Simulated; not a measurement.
# AlFe (Pm-3m): a volume series of phonon spectra, part 3 of 4

Aim: how the vibrations of AlFe shift with volume, and the expansion that follows.

DFT PBEsol, scalar-relativistic, plane waves, PAW.

So far, highest frequency (cm⁻¹): step 6 (phonons, V/V0 1) 399.

### 8. Phonons, V/V0 1.015

The same q-mesh and k-mesh are kept at every volume, so that much of their error can cancel in the differences.

Contents of input.yaml:

```yaml
crystal:
  lattice:
    - [2.8597157531, 0.0, 0.0]
    - [0.0, 2.8597157531, 0.0]
    - [0.0, 0.0, 2.8597157531]
  atoms:
    - { symbol: Al, position: [0.0, 0.0, 0.0] }
    - { symbol: Fe, position: [0.5, 0.5, 0.5], spin: 0.79 }
kpoints:
  mp_grid: { grid: [16, 16, 16] }
hamiltonian:
  xc: pbesol
scf:
  occupations: { method: gaussian, width: 0.15 }
output:
  eigenvalues: true
  populations: true
magnetization:
  spin_polarized: true
phonons:
  method: dfpt
  qmesh: [4, 4, 4]
  temperatures: { t_max: 1000, t_step: 50 }
  qpath:
    path:
      - [[0.0, 0.0, 0.0], [0.0, 0.5, 0.0], [0.5, 0.5, 0.0], [0.0, 0.0, 0.0], [0.5, 0.5, 0.5], [0.0, 0.5, 0.0]]
      - [[0.5, 0.5, 0.5], [0.5, 0.5, 0.0]]
    npoints: 10
```

The run is started by

```bash
$ dft run input.yaml --threads 4 --pin off --max-ram 8192MiB --backend cpu --events-out ev --progress --plain --runs-dir out
```

Numbers of over 12 decimals in the logs are rounded to 6 here.

Log:

```text
[...]
Crystal: 2 atoms, lattice volume = 23.387 Å³
Basis set: ecut = 420 eV, 461 PW (Γ), exchange–correlation on 40×40×40 points (8 copies of the dense FFT grid, shifted against one another)
Bands: 14, of which v1, the nominal top of the filled ones, is band 10 counted from 1 (9 counted from 0)
Symmetry: 48 space group operations
[...]
k-points: 165 of 4096
[...]
ASR residual per site (eV/Å²): 5.90e-5 1.66e-5
  Γ frequencies (cm⁻¹): 0.00 0.00 0.00 349.62 349.62 349.62
--- Phonons (arbitrary-q DFPT): 10 irreducible q on the 4×4×4 mesh ---
[...]
interpolated dispersion: 62 rows × 6 modes
[...]
--- Löwdin populations: 2 sites ---
  site symbol       q [e]    m [muB]
     0     Al      3.1338    -0.0581
     1     Fe     15.7076     0.7472
  spilling = 0.008350 (of n_electrons = 19.000000)
[key lines of the parts left out:]
SCF converged after 5 iterations
Magnetization: 0.6906 μB (9.8453 up, 9.1547 down)
Free energy (F): -4974.102025 eV
Fermi energy:    14.207261 eV
```

It took 6.4 min on 4 threads of Intel Xeon 6975P-C (Granite Rapids), shared host; peak memory 3.9 GiB; 23 min of CPU time.

No mode is imaginary beyond numerical noise at the solved wavevectors. The highest zone-centre mode (no LO–TO term) moved by -2.5 % for a volume change of +1.5 %.

### 9. Single point at a scaled cell, V/V0 0.985

Symmetry fixes every atom, so a single point at the scaled cell gives the energy and pressure of this member.

The cell differs from the one that the last finished run ended in (a 2.860 → 2.831 Å, b 2.860 → 2.831 Å, c 2.860 → 2.831 Å).

input.yaml, the sections that differ from step 8:

```yaml
crystal:
  lattice:
    - [2.8312589822, 0.0, 0.0]
    - [0.0, 2.8312589822, 0.0]
    - [0.0, 0.0, 2.8312589822]
  atoms:
    - { symbol: Al, position: [0.0, 0.0, 0.0] }
    - { symbol: Fe, position: [0.5, 0.5, 0.5], spin: 0.78 }
output:
  forces: true
  stress: true
  eigenvalues: true
  populations: true
# kpoints, hamiltonian, scf, magnetization: as in step 8
# phonons: removed
```

Log:

```text
[...]
Crystal: 2 atoms, lattice volume = 22.695 Å³
Basis set: ecut = 420 eV, 461 PW (Γ), exchange–correlation on 40×40×40 points (8 copies of the dense FFT grid, shifted against one another)
Bands: 14, of which v1, the nominal top of the filled ones, is band 10 counted from 1 (9 counted from 0)
Symmetry: 48 space group operations
[...]
k-point 2 ↑: bands = [... 6 lower, 12.0830, 14.2072, 14.2072, 14.4051, 19.3176, 21.7092, 21.7092, 24.1360]
  k-point 164 ↓: bands = [... 6 lower, 11.3012, 15.8003, 15.8003, 17.7494, 17.7494, 17.7494, 19.3396, 21.3859]
--- Löwdin populations: 2 sites ---
  site symbol       q [e]    m [muB]
     0     Al      3.1170    -0.0528
     1     Fe     15.7242     0.7248
  spilling = 0.008358 (of n_electrons = 19.000000)
[key lines of the parts left out:]
SCF converged after 11 iterations
Magnetization: 0.6739 μB (9.8369 up, 9.1631 down)
Free energy (F): -4974.101871 eV
Fermi energy:    14.696626 eV
P = ⅓ Tr σ = 2.9566 GPa (29.566 kbar)
```

Run time: 2.2 s. Hardware: 4 threads; peak memory 0.46 GiB.

The cell carries a net spin moment of 0.67 μB and an absolute one of 0.75 μB.

### 10. Lattice dynamics at this volume, V/V0 0.985

Phonons at this volume give one point of F(V, T); meshes stay fixed along the series.

input.yaml, the sections that differ from step 9:

```yaml
crystal:
  lattice:
    - [2.8312589822, 0.0, 0.0]
    - [0.0, 2.8312589822, 0.0]
    - [0.0, 0.0, 2.8312589822]
  atoms:
    - { symbol: Al, position: [0.0, 0.0, 0.0] }
    - { symbol: Fe, position: [0.5, 0.5, 0.5], spin: 0.76 }
output:
  eigenvalues: true
  populations: true
phonons:
  method: dfpt
  qmesh: [4, 4, 4]
  temperatures: { t_max: 1000, t_step: 50 }
  qpath:
    path:
      - [[0.0, 0.0, 0.0], [0.0, 0.5, 0.0], [0.5, 0.5, 0.0], [0.0, 0.0, 0.0], [0.5, 0.5, 0.5], [0.0, 0.5, 0.0]]
      - [[0.5, 0.5, 0.5], [0.5, 0.5, 0.0]]
    npoints: 10
# kpoints, hamiltonian, scf, magnetization: as in step 9
```

Log:

```text
[...]
Crystal: 2 atoms, lattice volume = 22.695 Å³
Basis set: ecut = 420 eV, 461 PW (Γ), exchange–correlation on 40×40×40 points (8 copies of the dense FFT grid, shifted against one another)
Bands: 14, of which v1, the nominal top of the filled ones, is band 10 counted from 1 (9 counted from 0)
Symmetry: 48 space group operations
[...]
k-points: 165 of 4096
[...]
ASR residual per site (eV/Å²): 6.30e-5 3.22e-5
  Γ frequencies (cm⁻¹): 0.00 0.00 0.00 367.52 367.52 367.52
--- Phonons (arbitrary-q DFPT): 10 irreducible q on the 4×4×4 mesh ---
[...]
interpolated dispersion: 62 rows × 6 modes
[...]
--- Löwdin populations: 2 sites ---
  site symbol       q [e]    m [muB]
     0     Al      3.1170    -0.0528
     1     Fe     15.7242     0.7248
  spilling = 0.008358 (of n_electrons = 19.000000)
[key lines of the parts left out:]
SCF converged after 4 iterations
Magnetization: 0.6739 μB (9.8369 up, 9.1631 down)
Free energy (F): -4974.101871 eV
Fermi energy:    14.696627 eV
```

The job ended after 6.1 min (4 threads; peak memory 3.8 GiB; 22 min of CPU time).

No LO-TO term. The phonon branches at the labelled points (cm⁻¹):

```
    point  branch 1  branch 2  branch 3  branch 4  branch 5  branch 6
        Γ         0         0         0       368       368       368
  halfway       145       145       172       341       344       344
        X       233       235       235       298       298       307
  halfway       135       165       254       302       368       377
        M       119       119       277       305       410       410
  halfway        94       193       216       312       331       385
        Γ         0         0         0       368       368       368
  halfway       157       157       175       348       367       367
        R       240       240       240       369       369       369
  halfway       157       165       225       334       374       396
        X       233       235       235       298       298       307
jump to R       240       240       240       369       369       369
  halfway       181       181       244       338       395       395
        M       119       119       277       305       410       410
```

The phonon branches as a text plot (rows in cm⁻¹):

```
    401 |            ******                        **        ****
    384 |           *    * ****          ****    *** *     **
    367 |***       *      *    *******************  ***   *
    350 |  **     **          ***  *    *         **  **   **
    333 |   **    *        ***      *               *  *     *
    316 |     ** *        **** *       *             ** *     **
    299 |      ***********    *      **                ***      *
    282 |              **                                       *
    265 |           ***  *                                    **
    248 |         **      *                   **          * **
    230 |      ***         **               **  ************
    213 |     *              **      ***         *      *  *
    196 |    **   *          *             **     *    *    *
    179 |   *     **       **  *        ****       *  *      *
    162 |    *     *      *   *     *   ***         ***
    145 |   *       **                               *        *
    128 |           * * **     **      *                       **
    111 |  *         ******          **
     94 |  *               ***
     77 | *                   ***  **
     60 | *                     **
     43 |*                       * *
     26 |*                       *
      9 |                         *
         Γ      X      M          Γ            R        X|R     M
```

No mode is imaginary beyond numerical noise at the solved wavevectors. The highest zone-centre mode (no LO–TO term) moved by +2.5 % for a volume change of -1.5 %.

### 11. A cell at another volume, V/V0 1.03

Symmetry fixes every atom, so a single point at the scaled cell gives the energy and pressure of this member.

The cell differs from the one that the last finished run ended in (a 2.831 → 2.874 Å, b 2.831 → 2.874 Å, c 2.831 → 2.874 Å).

input.yaml, the sections that differ from step 10:

```yaml
crystal:
  lattice:
    - [2.8737341916, 0.0, 0.0]
    - [0.0, 2.8737341916, 0.0]
    - [0.0, 0.0, 2.8737341916]
  atoms:
    - { symbol: Al, position: [0.0, 0.0, 0.0] }
    - { symbol: Fe, position: [0.5, 0.5, 0.5], spin: 0.78 }
output:
  forces: true
  stress: true
  eigenvalues: true
  populations: true
# kpoints, hamiltonian, scf, magnetization: as in step 10
# phonons: removed
```

Log:

```text
[...]
Crystal: 2 atoms, lattice volume = 23.732 Å³
Basis set: ecut = 420 eV, 461 PW (Γ), exchange–correlation on 40×40×40 points (8 copies of the dense FFT grid, shifted against one another)
Bands: 14, of which v1, the nominal top of the filled ones, is band 10 counted from 1 (9 counted from 0)
Symmetry: 48 space group operations
[...]
k-point 2 ↑: bands = [... 6 lower, 11.4777, 13.4439, 13.4439, 13.6294, 18.3512, 20.6808, 20.6808, 23.1735]
  k-point 164 ↓: bands = [... 6 lower, 10.7292, 15.0065, 15.0065, 16.9387, 16.9387, 16.9387, 18.1513, 20.3371]
--- Löwdin populations: 2 sites ---
  site symbol       q [e]    m [muB]
     0     Al      3.1419    -0.0608
     1     Fe     15.6995     0.7589
  spilling = 0.008349 (of n_electrons = 19.000000)
[key lines of the parts left out:]
SCF converged after 9 iterations
Magnetization: 0.6993 μB (9.8497 up, 9.1503 down)
Free energy (F): -4974.093368 eV
Fermi energy:    13.973139 eV
P = ⅓ Tr σ = -5.2595 GPa (-52.595 kbar)
```

The job ended after 1.9 s (4 threads; peak memory 0.47 GiB).

The cell carries a net spin moment of 0.70 μB and an absolute one of 0.79 μB.

### 12. Lattice dynamics at this volume, V/V0 1.03

The same q-mesh and k-mesh are kept at every volume, so that much of their error can cancel in the differences.

input.yaml, the sections that differ from step 11:

```yaml
crystal:
  lattice:
    - [2.8737341916, 0.0, 0.0]
    - [0.0, 2.8737341916, 0.0]
    - [0.0, 0.0, 2.8737341916]
  atoms:
    - { symbol: Al, position: [0.0, 0.0, 0.0] }
    - { symbol: Fe, position: [0.5, 0.5, 0.5], spin: 0.8 }
output:
  eigenvalues: true
  populations: true
phonons:
  method: dfpt
  qmesh: [4, 4, 4]
  temperatures: { t_max: 1000, t_step: 50 }
  qpath:
    path:
      - [[0.0, 0.0, 0.0], [0.0, 0.5, 0.0], [0.5, 0.5, 0.0], [0.0, 0.0, 0.0], [0.5, 0.5, 0.5], [0.0, 0.5, 0.0]]
      - [[0.5, 0.5, 0.5], [0.5, 0.5, 0.0]]
    npoints: 10
# kpoints, hamiltonian, scf, magnetization: as in step 11
```

Log:

```text
[...]
Crystal: 2 atoms, lattice volume = 23.732 Å³
Basis set: ecut = 420 eV, 461 PW (Γ), exchange–correlation on 40×40×40 points (8 copies of the dense FFT grid, shifted against one another)
Bands: 14, of which v1, the nominal top of the filled ones, is band 10 counted from 1 (9 counted from 0)
Symmetry: 48 space group operations
[...]
k-points: 165 of 4096
[...]
ASR residual per site (eV/Å²): 4.37e-5 7.77e-5
  Γ frequencies (cm⁻¹): 0.00 0.00 0.00 340.95 340.95 340.95
--- Phonons (arbitrary-q DFPT): 10 irreducible q on the 4×4×4 mesh ---
[...]
interpolated dispersion: 62 rows × 6 modes
[...]
--- Löwdin populations: 2 sites ---
  site symbol       q [e]    m [muB]
     0     Al      3.1418    -0.0608
     1     Fe     15.6996     0.7589
  spilling = 0.008349 (of n_electrons = 19.000000)
[key lines of the parts left out:]
SCF converged after 7 iterations
Magnetization: 0.6993 μB (9.8497 up, 9.1503 down)
Free energy (F): -4974.093368 eV
Fermi energy:    13.973002 eV
```

Elapsed: 6.3 min, on 4 threads; peak memory 3.9 GiB; 23 min of CPU time.

No LO-TO term. The phonon branches at the labelled points (cm⁻¹):

```
    point  branch 1  branch 2  branch 3  branch 4  branch 5  branch 6
        Γ         0         0         0       341       341       341
  halfway       136       136       157       311       319       319
        X       212       220       220       268       277       277
  halfway       110       152       239       281       339       343
        M       110       110       262       284       377       377
  halfway        86       182       195       283       308       355
        Γ         0         0         0       341       341       341
  halfway       144       144       152       321       339       339
        R       219       219       219       343       343       343
  halfway       139       152       206       310       345       366
        X       212       220       220       268       277       277
jump to R       219       219       219       343       343       343
  halfway       166       166       224       315       364       364
        M       110       110       262       284       377       377
```

The phonon branches as a text plot (rows in cm⁻¹):

```
    369 |            ******                        **        ****
    354 |           *    * *****         *****   *** *     **
    338 |***              *     ******************  ***   **
    322 |  **      *          ***       *         **  *     **
    307 |   ***   *        ***      *               ** *
    291 |     *       ******** *       *              ***     ***
    275 |      *******        *      **                 **
    259 |            ****                                      **
    244 |           *    *                                    *
    228 |        ***      *                                  *
    212 |      ***         **                ****************
    197 |     *              **      ***    *    *      *  *
    181 |    **   *          *             **     *    *    *
    165 |   **     *       **  *         **        *  **     *
    149 |         *           *     *   *  *       ****
    134 |   *      ***    *              **         **        *
    118 |             ****     **      *                       **
    102 |  *        *** ***          **
     86 |  *               ***  *
     71 | *                   **   **
     55 | *                     **
     39 |*                       * *
     24 |*                       *
      8 |                         *
         Γ      X      M          Γ            R        X|R     M
```

No mode is imaginary beyond numerical noise at the solved wavevectors. The highest zone-centre mode (no LO–TO term) moved by -4.9 % for a volume change of +3.0 %.

### 13. Single point at a scaled cell, V/V0 0.97

Symmetry fixes every atom, so a single point at the scaled cell gives the energy and pressure of this member.

The cell differs from the one that the last finished run ended in (a 2.874 → 2.817 Å, b 2.874 → 2.817 Å, c 2.874 → 2.817 Å).

input.yaml, the sections that differ from step 12:

```yaml
crystal:
  lattice:
    - [2.816813532, 0.0, 0.0]
    - [0.0, 2.816813532, 0.0]
    - [0.0, 0.0, 2.816813532]
  atoms:
    - { symbol: Al, position: [0.0, 0.0, 0.0] }
    - { symbol: Fe, position: [0.5, 0.5, 0.5], spin: 0.78 }
output:
  forces: true
  stress: true
  eigenvalues: true
  populations: true
# kpoints, hamiltonian, scf, magnetization: as in step 12
# phonons: removed
```

Log:

```text
[...]
Crystal: 2 atoms, lattice volume = 22.350 Å³
Basis set: ecut = 420 eV, 461 PW (Γ), exchange–correlation on 40×40×40 points (8 copies of the dense FFT grid, shifted against one another)
Bands: 14, of which v1, the nominal top of the filled ones, is band 10 counted from 1 (9 counted from 0)
Symmetry: 48 space group operations
[...]
k-point 2 ↑: bands = [... 6 lower, 12.2953, 14.4761, 14.4761, 14.6784, 19.6591, 22.0726, 22.0726, 24.4750]
  k-point 164 ↓: bands = [... 6 lower, 11.5030, 16.0814, 16.0814, 18.0361, 18.0361, 18.0361, 19.7588, 21.7563]
--- Löwdin populations: 2 sites ---
  site symbol       q [e]    m [muB]
     0     Al      3.1082    -0.0503
     1     Fe     15.7328     0.7137
  spilling = 0.008365 (of n_electrons = 19.000000)
[key lines of the parts left out:]
SCF converged after 11 iterations
Magnetization: 0.6655 μB (9.8328 up, 9.1672 down)
Free energy (F): -4974.092097 eV
Fermi energy:    14.952269 eV
P = ⅓ Tr σ = 6.1553 GPa (61.553 kbar)
```

Wall time 2.1 s (4 threads); peak memory 0.46 GiB.

The cell carries a net spin moment of 0.67 μB and an absolute one of 0.74 μB.

### 14. Phonons, V/V0 0.97

Phonons at this volume give one point of F(V, T); meshes stay fixed along the series.

input.yaml, the sections that differ from step 13:

```yaml
crystal:
  lattice:
    - [2.816813532, 0.0, 0.0]
    - [0.0, 2.816813532, 0.0]
    - [0.0, 0.0, 2.816813532]
  atoms:
    - { symbol: Al, position: [0.0, 0.0, 0.0] }
    - { symbol: Fe, position: [0.5, 0.5, 0.5], spin: 0.75 }
output:
  eigenvalues: true
  populations: true
phonons:
  method: dfpt
  qmesh: [4, 4, 4]
  temperatures: { t_max: 1000, t_step: 50 }
  qpath:
    path:
      - [[0.0, 0.0, 0.0], [0.0, 0.5, 0.0], [0.5, 0.5, 0.0], [0.0, 0.0, 0.0], [0.5, 0.5, 0.5], [0.0, 0.5, 0.0]]
      - [[0.5, 0.5, 0.5], [0.5, 0.5, 0.0]]
    npoints: 10
# kpoints, hamiltonian, scf, magnetization: as in step 13
```

Log:

```text
[...]
Crystal: 2 atoms, lattice volume = 22.350 Å³
Basis set: ecut = 420 eV, 461 PW (Γ), exchange–correlation on 40×40×40 points (8 copies of the dense FFT grid, shifted against one another)
Bands: 14, of which v1, the nominal top of the filled ones, is band 10 counted from 1 (9 counted from 0)
Symmetry: 48 space group operations
[...]
k-points: 165 of 4096
[...]
ASR residual per site (eV/Å²): 6.60e-5 7.53e-5
  Γ frequencies (cm⁻¹): 0.00 0.00 0.00 376.78 376.78 376.78
--- Phonons (arbitrary-q DFPT): 10 irreducible q on the 4×4×4 mesh ---
[...]
interpolated dispersion: 62 rows × 6 modes
[...]
--- Löwdin populations: 2 sites ---
  site symbol       q [e]    m [muB]
     0     Al      3.1082    -0.0503
     1     Fe     15.7328     0.7137
  spilling = 0.008365 (of n_electrons = 19.000000)
[key lines of the parts left out:]
SCF converged after 5 iterations
Magnetization: 0.6655 μB (9.8328 up, 9.1672 down)
Free energy (F): -4974.092097 eV
Fermi energy:    14.952272 eV
```

Wall time 5.9 min (4 threads); peak memory 3.8 GiB; 21 min of CPU time.

No mode is imaginary beyond numerical noise at the solved wavevectors. The highest zone-centre mode (no LO–TO term) moved by +5.1 % for a volume change of -3.0 %.

### 15. Single point at a scaled cell, V/V0 1.05

Symmetry fixes every atom, so a single point at the scaled cell gives the energy and pressure of this member.

The cell differs from the one that the last finished run ended in (a 2.817 → 2.892 Å, b 2.817 → 2.892 Å, c 2.817 → 2.892 Å).

input.yaml, the sections that differ from step 14:

```yaml
crystal:
  lattice:
    - [2.8922153053, 0.0, 0.0]
    - [0.0, 2.8922153053, 0.0]
    - [0.0, 0.0, 2.8922153053]
  atoms:
    - { symbol: Al, position: [0.0, 0.0, 0.0] }
    - { symbol: Fe, position: [0.5, 0.5, 0.5], spin: 0.78 }
output:
  forces: true
  stress: true
  eigenvalues: true
  populations: true
# kpoints, hamiltonian, scf, magnetization: as in step 14
# phonons: removed
```

Log:

```text
[...]
Crystal: 2 atoms, lattice volume = 24.193 Å³
Basis set: ecut = 420 eV, 461 PW (Γ), exchange–correlation on 40×40×40 points (8 copies of the dense FFT grid, shifted against one another)
Bands: 14, of which v1, the nominal top of the filled ones, is band 10 counted from 1 (9 counted from 0)
Symmetry: 48 space group operations
[...]
k-point 2 ↑: bands = [... 6 lower, 11.2222, 13.1234, 13.1234, 13.3036, 17.9474, 20.2512, 20.2512, 22.7698]
  k-point 164 ↓: bands = [... 6 lower, 10.4900, 14.6758, 14.6758, 16.6005, 16.6005, 16.6005, 17.6541, 19.8993]
--- Löwdin populations: 2 sites ---
  site symbol       q [e]    m [muB]
     0     Al      3.1522    -0.0647
     1     Fe     15.6891     0.7754
  spilling = 0.008349 (of n_electrons = 19.000000)
[key lines of the parts left out:]
SCF converged after 10 iterations
Magnetization: 0.7117 μB (9.8558 up, 9.1442 down)
Free energy (F): -4974.073755 eV
Fermi energy:    13.670911 eV
P = ⅓ Tr σ = -8.3275 GPa (-83.275 kbar)
```

Run time: 1.9 s. Hardware: 4 threads; peak memory 0.47 GiB.

The cell carries a net spin moment of 0.71 μB and an absolute one of 0.81 μB.

(Continued in part 4 of 4.)

[Logs are printed without paths, hosts, clocks, repeated set-up lines and the standing remarks that a program may print on its own settings, such as how far it seeks lower states.]

[Hosts, paths, dates, database ids (printed as entryN), source tags and the programs' standing remarks are cut or masked in the printed files.]

[A step with changed settings may run another functional than the one named; its input shows which.]

[Of the runs on displaced cells, only some may be shown.]
